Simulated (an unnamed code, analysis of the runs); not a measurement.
# Scatterers in a linear Au chain, part 3 of 5

Wanted: T(E), conductance and thermopower of the chain with each of a few defects.

unnamed code; DFT RPBE, plane waves, PAW; relaxation of a chain's period (the session's first sound run).

So far, conductance of the lead as this run defines it (G₀): step 3 (the wire at its relaxed period) 1.19.

### Step 5. Transmission, 13 atoms, spin collinear, defect one Au replaced by Cr

This step: DFT RPBE, plane waves, PAW; transmission of a junction in a chain (unnamed code).

The cell is now read as a scatterer between two semi-infinite leads, named by two sites one period apart. The scattering states in its self-consistent potential are matched to the leads' states at each energy. One point across is taken, as for a wire in vacuum.

File input.yaml:

```yaml
crystal:
  lattice:
    - [7.5, 0.0, 0.0]
    - [0.0, 7.5, 0.0]
    - [0.0, 0.0, 34.1231156374]
  atoms:
    - { symbol: Au, position: [0.5, 0.5, 1.0e-10] }
    - { symbol: Au, position: [0.5, 0.5, 0.0768013461] }
    - { symbol: Au, position: [0.5, 0.5, 0.1536026916] }
    - { symbol: Au, position: [0.5, 0.5, 0.2304040371] }
    - { symbol: Au, position: [0.5, 0.5, 0.3077087741] }
    - { symbol: Au, position: [0.5, 0.5, 0.3866146082] }
    - { symbol: Cr, position: [0.5, 0.5, 0.4607597414], spin: 3.72 }
    - { symbol: Au, position: [0.5, 0.5, 0.5348874537] }
    - { symbol: Au, position: [0.5, 0.5, 0.613833988] }
    - { symbol: Au, position: [0.5, 0.5, 0.691057339] }
    - { symbol: Au, position: [0.5, 0.5, 0.7695959626] }
    - { symbol: Au, position: [0.5, 0.5, 0.8463973081] }
    - { symbol: Au, position: [0.5, 0.5, 0.9231986541] }
magnetization:
  spin_polarized: true
kpoints:
  mp_grid: { grid: [1, 1, 4] }
scf:
  occupations: { method: fermi_dirac, width: 0.05 }
hamiltonian:
  xc: rpbe
output:
  transmission:
    e_range: [-2, 2]
    de: 0.035
    kmesh: [1, 1]
    reduced_basis: true
    leads: [[12, 0]]
  dos: { projected: true, e_range: [-4, 3] }
  write_potential: true
  write_density: true
  volumetric_format: npy
  elf: true
```

The run is started by

```console
$ dft run input.yaml --threads 4 --pin off --max-ram 8192MiB --backend cpu --events-out ev --progress --plain --runs-dir out
```

Numbers of over 12 decimals in the logs are rounded to 6 here.

The log of the run:

```text
[...]
Crystal: 13 atoms, lattice volume = 1919.425 Å³
Basis set: ecut = 420 eV, 37563 PW (Γ)
Bands: 148, of which v1, the nominal top of the filled ones, is band 121 counted from 1 (120 counted from 0)
Symmetry: 8 space group operations
[...]
k-points: 3 of 4 (time reversal used)
[...]
Starting moments: Σ|m| = 3.72 μB on 1 of 13 sites
[...]
SCF iter   1: F=—  HF=-161329.670746 eV  |F-HF|=—  |Δ(HF+E_count)|=         —  Δρ=1.13e-2 (↑1.13e-2 ↓8.68e-3)  dr2=2.24e1  dr2_m=1.41e-1  M=2.923 μB ∫|m|=4.215 μB  β_m=0.30  ethr=3.10e-3  ⟨swp⟩=7.2  Hψ=3591  notcnv=0
[...]
SCF iter  17: F=-161328.999776 eV  HF=-161328.999776 eV  |F-HF|=7.51e-9  |Δ(HF+E_count)|=   1.64e-8  Δρ=3.99e-7 (↑3.99e-7 ↓1.65e-7)  dr2=7.09e-9  dr2_m=8.06e-10  M=4.221 μB ∫|m|=5.036 μB  ethr=4.12e-11  ⟨swp⟩=12.8  Hψ=3870  notcnv=0
SCF 1 converged in 17 iterations: F = -161328.999776 eV  dr2 = 7.09e-9
[...]
transmission: 86 of 516 steps passed
transmission: 129 of 516 steps passed
[...]
transmission: 516 of 516 steps passed
WARN: The output density's exchange-correlation potential varies sharply where the density is thin. Do not read a vacuum level from v_tot or v_xc, or from such a field of the output density. On a cell that repeats whose density bears no net charge and no dipole along the vacuum's axis use v_es (v_loc + v_h of the components); under efield.dipole_correction with no amplitude use v_es + v_field, which holds any externa [...]
SCF converged after 17 iterations
Magnetization: 4.2205 μB (123.1103 up, 118.8897 down)
Absolute magnetization: 5.0429 μB (∫|ρ↑−ρ↓|, with the PAW one-centre terms)
[...]
Per-site moments (μB) at R_I (Å): [(-0.010787, 1.081039), (-0.018842, 1.081039), (-0.015408, 1.081039), (-0.039644, 1.081039), (-0.026473, 1.088125), (-0.035195, 1.043651), (3.721791, 1.043406), (-0.035187, 1.043406), (-0.025994, 1.086979), (-0.037209, 1.086979), (-0.011856, 1.081039), (-0.016952, 1.081039), (-0.010260, 1.081039)]
Free energy (F): -161328.999776 eV
[...]
Internal energy: -161328.835310 eV  (E = F + TS)
E sigma→0 (E₀):  -161328.917543 eV
Entropy (-TS):   -0.164466 eV (-12.651 meV/atom)
Fermi energy:    -3.224571 eV
[...]
--- Band table (eV; the first three rows and the last of 6) ---
  k-point 0 ↑: bands = [... 117 lower, -3.5500, -3.4307, -3.4250, -3.3839, -3.3839, -3.2268, -3.2268, -2.9529, ... 23 higher]
  k-point 1 ↑: bands = [... 117 lower, -3.5039, -3.4355, -3.4101, -3.3619, -3.3619, -3.2334, -3.2334, -3.1086, ... 23 higher]
  k-point 2 ↑: bands = [... 117 lower, -3.4866, -3.4116, -3.3529, -3.3417, -3.3417, -3.2483, -3.2416, -3.2416, ... 23 higher]
  k-point 2 ↓: bands = [... 117 lower, -3.3608, -3.3428, -3.1520, -2.2252, -1.8469, -0.5247, -0.4869, -0.4869, ... 23 higher]
--- Transmission ---
  basis      : 497 plane waves across, 43 finite elements along
  points     : 1, standing for a mesh of 1 x 1
[...]
crystal 0  : Au1, at the sites [12, 0], period 2.6207 Å, over 18.34 Å; its Hamiltonian steps by up to 20.4 meV
[...]
filled         : 25.9 meV over the level at which it is neutral
    channels       : 1.000000e0 up, 1.000000e0 down
[...]
junction   : crystal 0 to crystal 0, 0.61 to 32.11 Å
    transmission   : 7.565397e-1 up, 5.022401e-1 down
    error estimate : 1.337171e-4 up, 7.422629e-5 down from the reduction of the transverse basis, at the most 1.239366e-3 at -0.285000 eV
    conductance    : 8.8798e13 S/m² at 300 K (8.9273e13 on every other energy)
    error estimate : 0.5 % from the energy spacing and 0.0 % from band edges of the leads and from resonances (wavevectors taken as independent; lower de), 0.0 % from the reduction of the transverse basis, 4.7 % from the steps of its leads' Hamiltonians or their offsets (lay more layers), 4.4 % from the distance to neutral
    resistance     : 5.1148e-3 Ω µm² beyond half of each lead's own
```

Wall time 4.2 min (4 threads of Intel Xeon Platinum 8259CL at 2.50GHz (Skylake/Cascade Lake), shared host); peak memory 4.9 GiB; 15 min of CPU time.

Numbers from this step:

* energy at zero smearing: -161328.9175 eV
* total moment: 4.221 μB
* absolute moment: 5.043 μB
* transmission at the energy nearest the Fermi level, spin up: 0.7565
* transmission at the energy nearest the Fermi level, spin down: 0.5022
* channels at the energy nearest the Fermi level, spin up: 1
* channels at the energy nearest the Fermi level, spin down: 1
* step of the lead's Hamiltonian: 20.4 meV
* conductance of the junction: 0.6447 G₀

The transmission by energy, zero at the Fermi level:

| energy (eV) | spin up | spin down |
| --- | --- | --- |
| -2.000 | 0.937 | 0.229 |
| -1.790 | 0.941 | 0.186 |
| -1.615 | 0.763 | 0.131 |
| -1.405 | 0.524 | 0.0657 |
| -1.300 | 0.405 | 0.0385 |
| -1.195 | 0.292 | 0.00794 |
| -1.055 | 0.867 | 1.00 |
| -0.985 | 0.418 | 0.0985 |
| -0.810 | 0.649 | 0.191 |
| -0.600 | 1.12 | 0.351 |
| -0.390 | 1.27 | 0.597 |
| -0.250 | 1.33 | 0.618 |
| -0.215 | 1.25 | 0.607 |
| -0.110 | 1.11 | 0.541 |
| -0.005 | 0.757 | 0.502 |
| 0.205 | 0.706 | 0.473 |
| 0.415 | 0.707 | 0.477 |
| 0.590 | 0.730 | 0.492 |
| 0.800 | 0.764 | 0.515 |
| 1.010 | 0.795 | 0.540 |
| 1.185 | 0.814 | 0.560 |
| 1.395 | 0.829 | 0.581 |
| 1.605 | 0.835 | 0.600 |
| 1.815 | 0.838 | 0.617 |

Table of open channels of the lead by energy, zero at the Fermi level:

| energy (eV) | spin up | spin down |
| --- | --- | --- |
| -2.000 | 3 | 3 |
| -1.790 | 3 | 3 |
| -1.615 | 3 | 3 |
| -1.405 | 3 | 3 |
| -1.195 | 5 | 5 |
| -0.985 | 5 | 5 |
| -0.810 | 4 | 4 |
| -0.600 | 4 | 4 |
| -0.390 | 4 | 4 |
| -0.215 | 4 | 4 |
| -0.005 | 1 | 1 |
| 0.205 | 1 | 1 |
| 0.415 | 1 | 1 |
| 0.590 | 1 | 1 |
| 0.800 | 1 | 1 |
| 1.010 | 1 | 1 |
| 1.185 | 1 | 1 |
| 1.395 | 1 | 1 |
| 1.605 | 1 | 1 |
| 1.815 | 1 | 1 |

Projected DOS an atom over height of the atomic layer and energy from the Fermi level. Layers: Au Au Au Au Au Au Cr Au Au Au Au Au Au (hydrogen named only where alone); broadened by a Gaussian of 0.15 eV, since few k-points sample the long cell.

Ten even steps from '_' (0.1 states/eV) to '@' (9.6 states/eV), each cell a mean:
```
__________________________
__________________________
__________________________
__________________________
__________________________
..__..______::______..__..
----::::..__==__..::::----
::----==::__++__::==----::
==----++::__==__--**----==
##%%**@@++......++@@**%%##
##%%##**@@::__--@@**%%####
++==**::@@==__--%%::**==++
....::..--@@__@@--..::..::
....__....##__##..::......
......::__::__::__::::....
::::::....::__::....::::::
::::....::++__++::....::::
________..::__::..________
__________________________
__________________________
__________________________
__________________________
```
Columns: height of the atomic layer (Å) from 3.4e-9 to 31.5; rows upwards: energy from the Fermi level (eV) from -3.98 to 1.47.

Spin density in the ca plane at fractional y = 0.500, with atoms of Au and Cr within 0.2 Å of it.

Ten even steps from '0' (0.0 e/Å³) to '9' (4.4 e/Å³), each cell a mean:
```
00000000000000000000000000000000000000000000
00000000000000000000000000000000000000000000
00000000000000000000000000000000000000000000
00000000000000000000000000000000000000000000
00000000000000000000000000000000000000000000
00000000000000000000000000000000000000000000
00000000000000000000000000000000000000000000
00000000000000000000000000100000000000000000
00000000000000000000000014410000000000000000
00000000000000000000000039930000000000000000
00000000000000000000000026720000000000000000
00000000000000000000000001200000000000000000
00000000000000000000000000000000000000000000
00000000000000000000000000000000000000000000
00000000000000000000000000000000000000000000
00000000000000000000000000000000000000000000
00000000000000000000000000000000000000000000
00000000000000000000000000000000000000000000
00000000000000000000000000000000000000000000
00000000000000000000000000000000000000000000
```
Columns run along c (16.0 Å, from fractional 0.19 to 0.66 of the cell), rows up along a (7.5 Å). Atoms in or near the plane, at fractional coordinates: Au at (0.23, 0.50), Au at (0.31, 0.50), Au at (0.39, 0.50), Cr at (0.46, 0.50), Au at (0.53, 0.50), Au at (0.61, 0.50).

Electrostatic potential energy in the ca plane at fractional y = 0.500, with atoms of Au and Cr within 0.2 Å of it. With pseudopotentials it is smooth inside the atoms' cores, unlike the true potential.

Ten even steps from '0' (-50 eV) to '9' (3 eV), each cell a mean:
```
99999999999999999999999999999999999999999999
99999999999999999999999999999999999999999999
99999999999999999999999999999999999999999999
99999999999999999999999999999999999999999999
99999999999999999999999999999999999999999999
99999999999999999999999999999999999999999999
99988999999889999988999988889999889999988899
99754689985457998644689875578986446899754589
87300158851004787200268731137862002688400158
86100037730001685000048521116740000587100027
87200048830002786000058621126850001587200038
98521378863126898421478753358874114798621368
99877899998778999877899887788998778999877889
99999999999999999999999998899999999999999999
99999999999999999999999999999999999999999999
99999999999999999999999999999999999999999999
99999999999999999999999999999999999999999999
99999999999999999999999999999999999999999999
99999999999999999999999999999999999999999999
99999999999999999999999999999999999999999999
```
Columns run along c (16.0 Å, from fractional 0.19 to 0.66 of the cell; values clipped at the 3rd and 97th percentile), rows up along a (7.5 Å). Atoms in or near the plane, at fractional coordinates: Au at (0.23, 0.50), Au at (0.31, 0.50), Au at (0.39, 0.50), Cr at (0.46, 0.50), Au at (0.53, 0.50), Au at (0.61, 0.50).

ELF in the ca plane at fractional y = 0.500, with atoms of Au and Cr within 0.2 Å of it. It is the smooth field of the valence electrons, not physical close to the nuclei.

Ten even steps from '0' (0.00) to '9' (0.91), each cell a mean:
```
00000000000000000000000000000000000000000000
00000000000000000000000000000000000000000000
00000000000000000000000000000000000000000000
00001000000000000011110001100011110000000000
00111110011111000122211111111112221000111110
01222211112221101233322222222223332111122211
11233321123332112333333212212333333211233321
22345432234543222455433124421334554222345432
22466542245664223566543147841345665322466542
23578642246875323677643279972346776422578642
23567642246765223577543269962345775322567642
22455532235554223455433135631334554322455532
12344322223443212344333212212333443212344322
11233221122322111233332222212233332111223221
00122210011221001222221112211122222100122110
00011100001110000111111111111111111000011100
00000000000000000011100000000001110000000000
00000000000000000000000000000000000000000000
00000000000000000000000000000000000000000000
00000000000000000000000000000000000000000000
```
Columns run along c (16.0 Å, from fractional 0.19 to 0.66 of the cell), rows up along a (7.5 Å). Atoms in or near the plane, at fractional coordinates: Au at (0.23, 0.50), Au at (0.31, 0.50), Au at (0.39, 0.50), Cr at (0.46, 0.50), Au at (0.53, 0.50), Au at (0.61, 0.50).

By hand: the program gives 8.8798 × 10^13 S/m² over the cell's cross-section of 56.25 Å² = 5.625 × 10^-19 m², so one cell conducts 4.995 × 10^-5 S. Divided by G0 = 2e²/h = 7.748 × 10^-5 S this is 0.645 G0, a resistance of 20.0 kΩ.

The conductance is 0.645 G₀, with 1 spin-up and 1 spin-down channels open in the lead. The lead's Hamiltonian steps by 20.4 meV, which the program lets pass, though it counts in the error estimate.

### Step 6. Conductance and thermopower from T(E), 13 atoms

This step: Landauer integrals over the computed T(E), interpolated linearly between its energies (analysis of the runs above).

Conductance and thermopower are moments of T(E) over the thermal window; sliding the window along E stands for a gate that leaves T(E) rigid.

Numbers from this step:

```
conductance at 300 K, interpolated from T(E) : 0.6436 G₀
thermopower at 300 K                         : 9.722 μV/K
Lorenz number over L0                        : 1.057
spin polarisation of the transmission        : 20.21 %
```

T(E) held rigid; rough near sharp steps of T(E). Conductance at 300 K against shift of the leads' level:

| shift of the leads' level (eV) | conductance at 300 K (G₀) |
| --- | --- |
| -1.65 | 0.474 |
| -1.55 | 0.393 |
| -1.40 | 0.257 |
| -1.30 | 0.207 |
| -1.20 | 0.162 |
| -1.10 | 0.309 |
| -0.95 | 0.321 |
| -0.85 | 0.379 |
| -0.75 | 0.498 |
| -0.65 | 0.649 |
| -0.50 | 0.859 |
| -0.40 | 0.924 |
| -0.30 | 0.952 |
| -0.15 | 0.829 |
| -0.05 | 0.707 |
| 0.05 | 0.617 |
| 0.15 | 0.596 |
| 0.30 | 0.588 |
| 0.40 | 0.592 |
| 0.50 | 0.601 |
| 0.65 | 0.619 |
| 0.75 | 0.633 |
| 0.85 | 0.647 |
| 0.95 | 0.660 |
| 1.10 | 0.678 |
| 1.20 | 0.688 |
| 1.30 | 0.697 |
| 1.40 | 0.705 |
| 1.55 | 0.714 |
| 1.65 | 0.720 |

T(E) held rigid; rough near sharp steps of T(E). Table of thermopower at 300 K by shift of the leads' level:

| shift of the leads' level (eV) | thermopower at 300 K (μV/K) |
| --- | --- |
| -1.6 | 13.6 |
| -1.4 | 30.1 |
| -1.2 | 6.98 |
| -1.0 | 34.4 |
| -0.8 | -20.0 |
| -0.6 | -15.4 |
| -0.4 | -3.42 |
| -0.2 | 9.73 |
| 0.0 | 9.72 |
| 0.2 | 0.981 |
| 0.4 | -0.831 |
| 0.6 | -1.53 |
| 0.8 | -1.59 |
| 1.0 | -1.35 |
| 1.2 | -1.03 |
| 1.4 | -0.740 |
| 1.6 | -0.548 |

The two levels move by half the bias each and T(E) is held rigid. Current from the zero-bias T(E) against bias:

| bias (V) | current from the zero-bias T(E) (μA) |
| --- | --- |
| 0.000 | 0 |
| 0.100 | 5.04 |
| 0.200 | 10.3 |
| 0.300 | 15.8 |
| 0.400 | 21.4 |
| 0.500 | 27.2 |
| 0.600 | 33.1 |
| 0.700 | 39.1 |
| 0.800 | 45.0 |
| 0.900 | 50.8 |
| 1.000 | 56.6 |
| 1.100 | 62.1 |
| 1.200 | 67.4 |
| 1.300 | 72.5 |
| 1.400 | 77.3 |
| 1.500 | 81.8 |
| 1.600 | 86.0 |
| 1.700 | 90.1 |
| 1.800 | 94.0 |
| 1.900 | 97.8 |
| 2.000 | 102 |

By hand, Mott's formula: S = −(π²k²T/3e) d ln T/dE, and π²k²T/3e = 7.33 μV/K × eV at 300 K. The computed T is 1.58 at -0.075 eV and 1.22 at +0.065 eV (both spins added), so d ln T/dE ≈ -1.85 per eV and S ≈ 13.5 μV/K, against 9.72 from the integrals. The two differ since ln T is not straight over the thermal window.

The thermopower is 9.72 μV/K. The Lorenz ratio is 1.06, where the Wiedemann-Franz law gives 1. Moving the level by up to 0.1 eV either way gives 2.6 to 16 μV/K.

(Part 3 of 5 ends here.)

[Logs are printed without paths, hosts, clocks, repeated set-up lines and the standing remarks that a program may print on its own settings, such as how far it seeks lower states.]

[Hosts, paths, dates, database ids (printed as entryN), source tags and the programs' standing remarks are cut or masked in the printed files.]
